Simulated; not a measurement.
Entries from a set of simulations; values are calculated unless marked as measured.

Lattice dynamics of NaF(001) slab, 2 layers. The cell holds 4 atoms: 2 F and 2 Na. Cell: a = 3.192 Å, b = 3.192 Å, c = 28.430 Å, α = 90.0°, β = 90.0°, γ = 90.0°. Vacuum lies along c. The calculation used DFT PBEsol, scalar-relativistic, plane waves, PAW, with cutoff 420 eV, 8×8×1 k-mesh, 4×4×1 q-mesh, fixed occupations in one of its runs. The space group after relaxation (within 0.01 Å) is P4/nmm. The area per atom is 2.55 Å². The gap on the k-mesh is 5.77 eV, the highest optical mode at the zone centre (no LO-TO term) is 336 cm⁻¹ and the lowest optical zone-centre mode is 103 cm⁻¹. The largest Born charge (third of the trace) is -0.856 e and the lowest mode on the q mesh (acoustic modes at Γ apart) is 54.4 cm⁻¹. The highest frequency on the path or at a solved wavevector is 379 cm⁻¹ and the imaginary modes on the 4×4×1 q mesh are none. It took 4 runs, 4.7 min in all on 8 threads of Arm Neoverse N1, shared host (the runs of this entry). The structure is a minimum as far as tested: no mode is imaginary at the 6 irreducible wavevectors of the 4×4×1 mesh, and the softest away from the acoustic zeros lies at 54 cm⁻¹. Without the field, the optical modes at Γ span 103 to 336 cm⁻¹. Values taken over the cell's volume include its vacuum. The program's warnings: phonon interpolation lacks quadrupole term, symmetry narrowed by fft grid and vibrations at or below zero. In a sheet or slab the interpolated bending branch near Γ is rough, since the rotational sum rule isn't imposed. The starting cell was built on a prototype and not taken from a measurement. These are harmonic frequencies at zero temperature: anharmonic shifts, linewidths and thermal expansion are left out.

```xyz
4
Lattice="2.2573 2.2573 0.0000 -2.2573 2.2573 0.0000 0.0000 0.0000 28.4300" Properties=species:S:1:pos:R:3
F     0.0000    2.2573    6.4801
F     0.0000    0.0000    8.8349
Na    0.0000    0.0000    6.5059
Na    0.0000    2.2573    8.8091
```

[Logs are printed without paths, hosts, clocks, repeated set-up lines and the standing remarks that a program may print on its own settings, such as how far it seeks lower states.]

[Hosts, paths, dates, database ids (printed as entryN), source tags and the programs' standing remarks are cut or masked in the printed files.]
